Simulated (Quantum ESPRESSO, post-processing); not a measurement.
# 1T-PdTe2, 1 layer: k-mesh convergence, part 2 of 2

Which setting serves for 1T-PdTe2, 1 layer? The runs below step through one kind of setting.

Quantum ESPRESSO 7.5; plane-wave DFT, PBE, GBRV ultrasoft pseudopotentials.

So far. Step 2 (Ground state: 19×19×1 points): Inside the slab this potential holds the local part of the pseudopotentials, which can be repulsive at the nuclei; only its value in the vacuum has a meaning of its own. Step 3 (Ground state: 13×13×1 points): Counted from each run's own zero (the valence top), the vacuum level differs from the first run's by -5 meV.

### Step 4. Self-consistent run: 10×10×1 points

Contents of c2.in:

```
&control
  prefix = 'c2'
  outdir = './out'
  pseudo_dir = './pseudo'
  calculation = 'scf'
  tprnfor = .true.
/
&system
  ibrav = 0
  nat = 3
  ntyp = 2
  ecutwfc = 40
  ecutrho = 200
  occupations = 'smearing'
  smearing = 'fd'
  degauss = 0.004
  assume_isolated = 'esm'
  esm_bc = 'bc1'
/
&electrons
  conv_thr = 1e-07
  mixing_beta = 0.4
  electron_maxstep = 120
  mixing_mode = 'local-TF'
/
ATOMIC_SPECIES
  Te  127.6000  te_pbe_v1.uspp.F.UPF
  Pd  106.4200  pd_pbe_v1.4.uspp.F.UPF
CELL_PARAMETERS angstrom
  4.03000000000000 0.00000000000000 0.00000000000000
  -2.01500000000000 3.49008237725129 0.00000000000000
  0.00000000000000 0.00000000000000 19.54099796667897
ATOMIC_POSITIONS crystal
  Te  0.666666666667 0.333333333333 -0.065017098180
  Pd  0.000000000000 0.000000000000 0.000000000000
  Te  0.333333333333 0.666666666667 0.065017098180
K_POINTS automatic
  10 10 1 0 0 0
```

Command:

```
$ OMP_NUM_THREADS=1 mpirun -n 4 pw.x -nk 4 -in c2.in > c2.out
```

What it wrote:

```text
[banner, memory and clock lines left out]
Program PWSCF v.7.5 starts
[...]
Message from routine setup:
[...]
number of electrons       =        28.00
     number of Kohn-Sham states=           18
     kinetic-energy cutoff     =      40.0000  Ry
     charge density cutoff     =     200.0000  Ry
[...]
number of k points=    14  Fermi-Dirac smearing, width (Ry)=  0.0040
[...]
Dense  grid:    88607 G-vectors     FFT dimensions: (  36,  36, 180)
[...]
negative rho (up, down):  8.200E-02 0.000E+00
     Starting wfcs are   20 randomized atomic wfcs
[...]
negative rho (up, down):  8.004E-02 0.000E+00
[...]
estimated scf accuracy    <       2.33786882 Ry
[...]
negative rho (up, down):  8.442E-02 0.000E+00
[...]
estimated scf accuracy    <       0.48234716 Ry
[...]
negative rho (up, down):  8.866E-02 0.000E+00
[...]
estimated scf accuracy    <       0.00779053 Ry
[...]
negative rho (up, down):  8.948E-02 0.000E+00
[...]
estimated scf accuracy    <       0.02351314 Ry
[...]
negative rho (up, down):  9.302E-02 0.000E+00
[...]
estimated scf accuracy    <       0.01253733 Ry
[...]
negative rho (up, down):  9.066E-02 0.000E+00
[...]
estimated scf accuracy    <       0.00303641 Ry
[...]
negative rho (up, down):  8.859E-02 0.000E+00
[...]
estimated scf accuracy    <       0.00301912 Ry
[...]
negative rho (up, down):  8.779E-02 0.000E+00
[...]
estimated scf accuracy    <       0.00047608 Ry
[...]
negative rho (up, down):  8.782E-02 0.000E+00
[...]
estimated scf accuracy    <       0.00002675 Ry
[...]
negative rho (up, down):  8.785E-02 0.000E+00
[...]
estimated scf accuracy    <       0.00002529 Ry
[...]
negative rho (up, down):  8.607E-02 0.000E+00
[...]
estimated scf accuracy    <       0.00002522 Ry
[...]
negative rho (up, down):  8.587E-02 0.000E+00
[...]
estimated scf accuracy    <       0.00032737 Ry
[...]
negative rho (up, down):  8.573E-02 0.000E+00
[...]
estimated scf accuracy    <       0.00000407 Ry
[...]
negative rho (up, down):  8.551E-02 0.000E+00
[...]
estimated scf accuracy    <       0.00003233 Ry
[...]
negative rho (up, down):  8.551E-02 0.000E+00
[...]
estimated scf accuracy    <       0.00002414 Ry
[...]
negative rho (up, down):  8.550E-02 0.000E+00
[...]
estimated scf accuracy    <       0.00000555 Ry
[...]
negative rho (up, down):  8.545E-02 0.000E+00
[...]
estimated scf accuracy    <       0.00000702 Ry
[...]
negative rho (up, down):  8.543E-02 0.000E+00
[...]
estimated scf accuracy    <       0.00000570 Ry
[...]
negative rho (up, down):  8.541E-02 0.000E+00
[...]
the Fermi energy is    -4.4939 ev
!    total energy              =    -251.73414362 Ry
     estimated scf accuracy    <       0.00000007 Ry
     smearing contrib. (-TS)   =      -0.00027707 Ry
     internal energy E=F+TS    =    -251.73386656 Ry
[...]
one-electron contribution =     323.39060460 Ry
     hartree contribution      =    -161.53712601 Ry
     xc contribution           =     -60.28127870 Ry
     ewald contribution        =    -353.30606645 Ry
     convergence has been achieved in  19 iterations
     negative rho (up, down):  8.541E-02 0.000E+00
[...]
Total force =     0.066018     Total SCF correction =     0.000513
[...]
```

Wall time 67 s (4 MPI ranks of Arm Neoverse N1, shared host); peak memory 0.69 GiB.

Read from the output:

| Item | Value |
| --- | --- |
| free energy | -3425.0175 eV |
| energy at zero smearing | -3425.0156 eV |
| Fermi energy | -4.494 eV |
| valence top, on the run's zero | -4.662 eV |
| conduction bottom, on the run's zero | -4.350 eV |
| gap by band count | 0.3120 eV |
| vacuum line at the lower end of the cell, over the valence top | 4.662 eV |
| vacuum line at the upper end of the cell, over the valence top | 4.662 eV |

The program's own clock; routines nest. Time by routine:

```tsv
routine	wall time (s)	calls
PWSCF	66.26	1
electrons	64.04	1
c_bands	35.21	19
cegterg	32.22	76
h_psi	24.82	727
fftw	22.09	11826
vloc_psi	21.8	727
mix_rho	16.06	19
ffts	10.52	2253
sum_band	6.99	19
newd	3.27	20
v_of_rho	2.57	20
calbec	1.84	819
fft	1.53	269
```

Counted from each run's own zero (the valence top), the vacuum level differs from the first run's by +15 meV.

### Step 5. Ground state: 7×7×1 points

c3.in is the input of step 4 with these lines changed:

```diff
@@ -1,3 +1,3 @@
 &control
-  prefix = 'c2'
+  prefix = 'c3'
   outdir = './out'
@@ -37,2 +37,2 @@
 K_POINTS automatic
-  10 10 1 0 0 0
+  7 7 1 0 0 0
```

Command:

```
$ OMP_NUM_THREADS=1 mpirun -n 4 pw.x -nk 2 -in c3.in > c3.out
```

What it wrote:

```text
[banner, memory and clock lines left out]
Program PWSCF v.7.5 starts
[...]
Message from routine setup:
[...]
number of electrons       =        28.00
     number of Kohn-Sham states=           18
     kinetic-energy cutoff     =      40.0000  Ry
     charge density cutoff     =     200.0000  Ry
[...]
number of k points=     8  Fermi-Dirac smearing, width (Ry)=  0.0040
[...]
Dense  grid:    88607 G-vectors     FFT dimensions: (  36,  36, 180)
[...]
negative rho (up, down):  8.200E-02 0.000E+00
     Starting wfcs are   20 randomized atomic wfcs
[...]
negative rho (up, down):  8.019E-02 0.000E+00
[...]
estimated scf accuracy    <       2.33201407 Ry
[...]
negative rho (up, down):  8.421E-02 0.000E+00
[...]
estimated scf accuracy    <       0.47762410 Ry
[...]
negative rho (up, down):  8.854E-02 0.000E+00
[...]
estimated scf accuracy    <       0.00748907 Ry
[...]
negative rho (up, down):  8.938E-02 0.000E+00
[...]
estimated scf accuracy    <       0.02352478 Ry
[...]
negative rho (up, down):  9.292E-02 0.000E+00
[...]
estimated scf accuracy    <       0.01292188 Ry
[...]
negative rho (up, down):  8.971E-02 0.000E+00
[...]
estimated scf accuracy    <       0.00282166 Ry
[...]
negative rho (up, down):  8.856E-02 0.000E+00
[...]
estimated scf accuracy    <       0.00313379 Ry
[...]
negative rho (up, down):  8.784E-02 0.000E+00
[...]
estimated scf accuracy    <       0.00020543 Ry
[...]
negative rho (up, down):  8.789E-02 0.000E+00
[...]
estimated scf accuracy    <       0.00004430 Ry
[...]
negative rho (up, down):  8.708E-02 0.000E+00
[...]
estimated scf accuracy    <       0.00007856 Ry
[...]
negative rho (up, down):  8.590E-02 0.000E+00
[...]
estimated scf accuracy    <       0.00003127 Ry
[...]
negative rho (up, down):  8.563E-02 0.000E+00
[...]
estimated scf accuracy    <       0.00001217 Ry
[...]
negative rho (up, down):  8.561E-02 0.000E+00
[...]
estimated scf accuracy    <       0.00004398 Ry
[...]
negative rho (up, down):  8.549E-02 0.000E+00
[...]
estimated scf accuracy    <       0.00004842 Ry
[...]
negative rho (up, down):  8.549E-02 0.000E+00
[...]
estimated scf accuracy    <       0.00001673 Ry
[...]
negative rho (up, down):  8.546E-02 0.000E+00
[...]
estimated scf accuracy    <       0.00003428 Ry
[...]
negative rho (up, down):  8.546E-02 0.000E+00
[...]
estimated scf accuracy    <       0.00000083 Ry
[...]
negative rho (up, down):  8.545E-02 0.000E+00
[...]
estimated scf accuracy    <       0.00000041 Ry
[...]
negative rho (up, down):  8.543E-02 0.000E+00
[...]
estimated scf accuracy    <       0.00000110 Ry
[...]
negative rho (up, down):  8.541E-02 0.000E+00
[...]
estimated scf accuracy    <       0.00000133 Ry
[...]
negative rho (up, down):  8.540E-02 0.000E+00
[...]
estimated scf accuracy    <       0.00000030 Ry
[...]
negative rho (up, down):  8.541E-02 0.000E+00
[...]
the Fermi energy is    -4.3980 ev
!    total energy              =    -251.73493984 Ry
     estimated scf accuracy    <          2.7E-09 Ry
     smearing contrib. (-TS)   =      -0.00008363 Ry
     internal energy E=F+TS    =    -251.73485621 Ry
[...]
one-electron contribution =     323.38140371 Ry
     hartree contribution      =    -161.52932267 Ry
     xc contribution           =     -60.28087080 Ry
     ewald contribution        =    -353.30606645 Ry
     convergence has been achieved in  22 iterations
     negative rho (up, down):  8.541E-02 0.000E+00
[...]
Total force =     0.064545     Total SCF correction =     0.000029
[...]
```

Wall time 33 s (4 MPI ranks); peak memory 0.65 GiB; 2.2 min of CPU time.

Numbers from this step:

```
free energy                                                    : -3425.0283 eV
energy at zero smearing                                        : -3425.0278 eV
Fermi energy                                                   : -4.398 eV
valence top, on the run's zero                                 : -4.676 eV
conduction bottom, on the run's zero                           : -4.095 eV
gap by band count                                              : 0.5817 eV
vacuum line at the lower end of the cell, over the valence top : 4.676 eV
vacuum line at the upper end of the cell, over the valence top : 4.676 eV
```

The program's own clock; routines nest. Time by routine:

```tsv
routine	wall time (s)	calls
PWSCF	32.75	1
electrons	31.39	1
c_bands	14.64	22
cegterg	13.22	88
h_psi	9.5	631
fftw	8	12322
vloc_psi	7.98	631
mix_rho	6.4	22
sum_band	5.43	22
newd	3.63	23
ffts	3.1	2628
v_of_rho	1.41	23
calbec	0.97	735
fft	0.83	308
```

Counted from each run's own zero (the valence top), the vacuum level differs from the first run's by +30 meV.

### Step 6. Ground state: 5×5×1 points

c4.in is the input of step 5 with these lines changed:

```diff
@@ -1,3 +1,3 @@
 &control
-  prefix = 'c3'
+  prefix = 'c4'
   outdir = './out'
@@ -37,2 +37,2 @@
 K_POINTS automatic
-  7 7 1 0 0 0
+  5 5 1 0 0 0
```

Command:

```
$ OMP_NUM_THREADS=1 mpirun -n 4 pw.x -nk 2 -in c4.in > c4.out
```

What it wrote:

```text
[banner, memory and clock lines left out]
Program PWSCF v.7.5 starts
[...]
Message from routine setup:
[...]
number of electrons       =        28.00
     number of Kohn-Sham states=           18
     kinetic-energy cutoff     =      40.0000  Ry
     charge density cutoff     =     200.0000  Ry
[...]
number of k points=     5  Fermi-Dirac smearing, width (Ry)=  0.0040
[...]
Dense  grid:    88607 G-vectors     FFT dimensions: (  36,  36, 180)
[...]
negative rho (up, down):  8.200E-02 0.000E+00
     Starting wfcs are   20 randomized atomic wfcs
[...]
negative rho (up, down):  8.021E-02 0.000E+00
[...]
estimated scf accuracy    <       2.32376236 Ry
[...]
negative rho (up, down):  8.453E-02 0.000E+00
[...]
estimated scf accuracy    <       0.49552645 Ry
[...]
negative rho (up, down):  8.870E-02 0.000E+00
[...]
estimated scf accuracy    <       0.00839834 Ry
[...]
negative rho (up, down):  8.949E-02 0.000E+00
[...]
estimated scf accuracy    <       0.02118800 Ry
[...]
negative rho (up, down):  9.358E-02 0.000E+00
[...]
estimated scf accuracy    <       0.01170417 Ry
[...]
negative rho (up, down):  9.183E-02 0.000E+00
[...]
estimated scf accuracy    <       0.00313746 Ry
[...]
negative rho (up, down):  8.925E-02 0.000E+00
[...]
estimated scf accuracy    <       0.00265992 Ry
[...]
negative rho (up, down):  8.834E-02 0.000E+00
[...]
estimated scf accuracy    <       0.00047725 Ry
[...]
negative rho (up, down):  8.837E-02 0.000E+00
[...]
estimated scf accuracy    <       0.00008124 Ry
[...]
negative rho (up, down):  8.836E-02 0.000E+00
[...]
estimated scf accuracy    <       0.00008902 Ry
[...]
negative rho (up, down):  8.744E-02 0.000E+00
[...]
estimated scf accuracy    <       0.00010167 Ry
[...]
negative rho (up, down):  8.659E-02 0.000E+00
[...]
estimated scf accuracy    <       0.00507085 Ry
[...]
negative rho (up, down):  8.651E-02 0.000E+00
[...]
estimated scf accuracy    <       0.00027865 Ry
[...]
negative rho (up, down):  8.627E-02 0.000E+00
[...]
estimated scf accuracy    <       0.00021842 Ry
[...]
negative rho (up, down):  8.555E-02 0.000E+00
[...]
estimated scf accuracy    <       0.00002854 Ry
[...]
negative rho (up, down):  8.552E-02 0.000E+00
[...]
estimated scf accuracy    <       0.00020592 Ry
[...]
negative rho (up, down):  8.544E-02 0.000E+00
[...]
estimated scf accuracy    <       0.00011336 Ry
[...]
negative rho (up, down):  8.544E-02 0.000E+00
[...]
estimated scf accuracy    <       0.00006250 Ry
[...]
negative rho (up, down):  8.543E-02 0.000E+00
[...]
estimated scf accuracy    <       0.00000453 Ry
[...]
negative rho (up, down):  8.543E-02 0.000E+00
[...]
estimated scf accuracy    <       0.00000347 Ry
[...]
negative rho (up, down):  8.544E-02 0.000E+00
[...]
estimated scf accuracy    <       0.00000137 Ry
[...]
negative rho (up, down):  8.544E-02 0.000E+00
[...]
estimated scf accuracy    <       0.00000026 Ry
[...]
negative rho (up, down):  8.544E-02 0.000E+00
[...]
estimated scf accuracy    <       0.00000023 Ry
[...]
negative rho (up, down):  8.544E-02 0.000E+00
[...]
estimated scf accuracy    <       0.00000030 Ry
[...]
negative rho (up, down):  8.544E-02 0.000E+00
[...]
the Fermi energy is    -4.5171 ev
!    total energy              =    -251.72797530 Ry
     estimated scf accuracy    <       0.00000002 Ry
     smearing contrib. (-TS)   =      -0.00095634 Ry
     internal energy E=F+TS    =    -251.72701896 Ry
[...]
one-electron contribution =     323.46074339 Ry
     hartree contribution      =    -161.59775326 Ry
     xc contribution           =     -60.28394264 Ry
     ewald contribution        =    -353.30606645 Ry
     convergence has been achieved in  25 iterations
     negative rho (up, down):  8.544E-02 0.000E+00
[...]
Total force =     0.066182     Total SCF correction =     0.000247
[...]
```

Wall time 34 s (4 MPI ranks); peak memory 0.64 GiB; 2.2 min of CPU time.

This step gave:

```
free energy                                                    : -3424.9336 eV
energy at zero smearing                                        : -3424.9271 eV
Fermi energy                                                   : -4.517 eV
valence top, on the run's zero                                 : -4.663 eV
conduction bottom, on the run's zero                           : -4.373 eV
gap by band count                                              : 0.2903 eV
vacuum line at the lower end of the cell, over the valence top : 4.663 eV
vacuum line at the upper end of the cell, over the valence top : 4.663 eV
```

The program's own clock; routines nest. Time by routine:

```tsv
routine	wall time (s)	calls
PWSCF	33.04	1
electrons	31.73	1
c_bands	12.7	25
cegterg	11.72	75
h_psi	8.4	584
mix_rho	7.54	25
vloc_psi	7.06	584
fftw	7.06	10650
sum_band	5.81	25
newd	4.17	26
ffts	3.71	3003
v_of_rho	1.62	26
fft	0.95	347
calbec	0.85	671
```

Counted from each run's own zero (the valence top), the vacuum level differs from the first run's by +16 meV.

### Step 7. Self-consistent run: 4×4×1 points

c5.in is the input of step 6 with these lines changed:

```diff
@@ -1,3 +1,3 @@
 &control
-  prefix = 'c4'
+  prefix = 'c5'
   outdir = './out'
@@ -37,2 +37,2 @@
 K_POINTS automatic
-  5 5 1 0 0 0
+  4 4 1 0 0 0
```

Command:

```
$ OMP_NUM_THREADS=1 mpirun -n 4 pw.x -nk 1 -in c5.in > c5.out
```

What it wrote:

```text
[banner, memory and clock lines left out]
Program PWSCF v.7.5 starts
[...]
Message from routine setup:
[...]
number of electrons       =        28.00
     number of Kohn-Sham states=           18
     kinetic-energy cutoff     =      40.0000  Ry
     charge density cutoff     =     200.0000  Ry
[...]
number of k points=     4  Fermi-Dirac smearing, width (Ry)=  0.0040
[...]
Dense  grid:    88607 G-vectors     FFT dimensions: (  36,  36, 180)
[...]
negative rho (up, down):  8.200E-02 0.000E+00
     Starting wfcs are   20 randomized atomic wfcs
[...]
negative rho (up, down):  8.005E-02 0.000E+00
[...]
estimated scf accuracy    <       2.38486217 Ry
[...]
negative rho (up, down):  8.345E-02 0.000E+00
[...]
estimated scf accuracy    <       0.49884459 Ry
[...]
negative rho (up, down):  8.660E-02 0.000E+00
[...]
estimated scf accuracy    <       0.01273184 Ry
[...]
negative rho (up, down):  8.733E-02 0.000E+00
[...]
estimated scf accuracy    <       0.02431337 Ry
[...]
negative rho (up, down):  8.955E-02 0.000E+00
[...]
estimated scf accuracy    <       0.01056248 Ry
[...]
negative rho (up, down):  8.838E-02 0.000E+00
[...]
estimated scf accuracy    <       0.00294958 Ry
[...]
negative rho (up, down):  8.705E-02 0.000E+00
[...]
estimated scf accuracy    <       0.00336869 Ry
[...]
negative rho (up, down):  8.554E-02 0.000E+00
[...]
estimated scf accuracy    <       0.00247820 Ry
[...]
negative rho (up, down):  8.551E-02 0.000E+00
[...]
estimated scf accuracy    <       0.00016589 Ry
[...]
negative rho (up, down):  8.552E-02 0.000E+00
[...]
estimated scf accuracy    <       0.00002770 Ry
[...]
negative rho (up, down):  8.544E-02 0.000E+00
[...]
estimated scf accuracy    <       0.00001973 Ry
[...]
negative rho (up, down):  8.545E-02 0.000E+00
[...]
estimated scf accuracy    <       0.00001228 Ry
[...]
negative rho (up, down):  8.542E-02 0.000E+00
[...]
estimated scf accuracy    <       0.00001399 Ry
[...]
negative rho (up, down):  8.541E-02 0.000E+00
[...]
estimated scf accuracy    <       0.00001297 Ry
[...]
negative rho (up, down):  8.538E-02 0.000E+00
[...]
estimated scf accuracy    <       0.00001391 Ry
[...]
negative rho (up, down):  8.547E-02 0.000E+00
[...]
estimated scf accuracy    <       0.00000906 Ry
[...]
negative rho (up, down):  8.549E-02 0.000E+00
[...]
estimated scf accuracy    <       0.00000609 Ry
[...]
negative rho (up, down):  8.551E-02 0.000E+00
[...]
estimated scf accuracy    <       0.00000262 Ry
[...]
negative rho (up, down):  8.550E-02 0.000E+00
[...]
estimated scf accuracy    <       0.00000189 Ry
[...]
negative rho (up, down):  8.549E-02 0.000E+00
[...]
estimated scf accuracy    <       0.00000217 Ry
[...]
negative rho (up, down):  8.547E-02 0.000E+00
[...]
estimated scf accuracy    <       0.00000157 Ry
[...]
negative rho (up, down):  8.547E-02 0.000E+00
[...]
estimated scf accuracy    <       0.00000167 Ry
[...]
negative rho (up, down):  8.545E-02 0.000E+00
[...]
estimated scf accuracy    <       0.00000105 Ry
[...]
negative rho (up, down):  8.544E-02 0.000E+00
[...]
estimated scf accuracy    <       0.00000028 Ry
[...]
negative rho (up, down):  8.546E-02 0.000E+00
[...]
the Fermi energy is    -4.3919 ev
!    total energy              =    -251.72901879 Ry
     estimated scf accuracy    <       0.00000008 Ry
     smearing contrib. (-TS)   =      -0.00030856 Ry
     internal energy E=F+TS    =    -251.72871023 Ry
[...]
one-electron contribution =     323.01972529 Ry
     hartree contribution      =    -161.15330188 Ry
     xc contribution           =     -60.28906719 Ry
     ewald contribution        =    -353.30606645 Ry
     convergence has been achieved in  25 iterations
     negative rho (up, down):  8.546E-02 0.000E+00
[...]
Total force =     0.067576     Total SCF correction =     0.000150
[...]
```

Wall time 23 s (4 MPI ranks); peak memory 0.62 GiB; 91 s of CPU time.

This step gave:

```
free energy                                                    : -3424.9478 eV
energy at zero smearing                                        : -3424.9457 eV
Fermi energy                                                   : -4.392 eV
valence top, on the run's zero                                 : -4.591 eV
conduction bottom, on the run's zero                           : -4.137 eV
gap by band count                                              : 0.4540 eV
vacuum line at the lower end of the cell, over the valence top : 4.591 eV
vacuum line at the upper end of the cell, over the valence top : 4.591 eV
```

The program's own clock; routines nest. Time by routine:

```tsv
routine	wall time (s)	calls
PWSCF	22.32	1
electrons	21.31	1
c_bands	7.12	25
cegterg	6.83	100
sum_band	5.38	25
h_psi	4.93	571
fftw	4.27	12340
newd	4.19	26
vloc_psi	4.16	571
mix_rho	3.88	25
ffts	1.83	3003
v_of_rho	0.88	26
init_run	0.54	1
calbec	0.52	687
```

Counted from each run's own zero (the valence top), the vacuum level differs from the first run's by -56 meV.

### Step 8. The series side by side

All levels:

```tsv
level	vacuum level over the valence top (eV)	its change from the first (meV)	energy from the first (meV an atom)	SCF iterations	wall time (s)	peak memory (GiB)	CPU time (s)
19×19×1 points	4.647	0	0	19	121.3	0.81	484.9
13×13×1 points	4.642	-4.593	-0.1901	18	79.22	0.77	316.5
10×10×1 points	4.662	15.28	1.079	19	66.84	0.69	266.9
7×7×1 points	4.676	29.62	-2.971	22	33.33	0.65	133
5×5×1 points	4.663	16.18	30.59	25	33.61	0.64	134.1
4×4×1 points	4.591	-56.27	24.39	25	22.9	0.62	91.27
```

### Step 9. Summary of results

| Quantity | Value |
| --- | --- |
| vacuum level over the valence top, 19×19×1 points | 4.647 eV |
| cheapest step of the main series that, with all steps before it, keeps the vacuum level within 20 meV of the first | 10×10×1 points: +15 meV, 4.4 min of CPU time against 8.1 min |
| setting with the largest shift of the level | 4×4×1 points: -56 meV |

**Reading.** The cheapest step of the main series that, with all steps before it, keeps the vacuum level within 20 meV of the first is 10×10×1 points: +15 meV, 4.4 min of CPU time against 8.1 min. Over the series the energy moves by up to 30.6 meV an atom and the vacuum level by up to 56 meV. The error doesn't fall steadily with the mesh. The zero is the highest filled level on the mesh, so the level hangs on whether a mesh holds the k-point of the valence top. The times come from a shared host and are rough. Peak memory is sampled during the run and can miss the peak. The geometry is as built, not relaxed.

[Logs are printed without paths, hosts, clocks, repeated set-up lines and the standing remarks that a program may print on its own settings, such as how far it seeks lower states.]

[Hosts, paths, dates, database ids (printed as entryN), source tags and the programs' standing remarks are cut or masked in the printed files.]

[Maps of the electrostatic potential energy from the unnamed code leave out the sawtooth potential of an applied field or a dipole correction, so their vacuum need not be flat; planar profiles and work functions include it.]
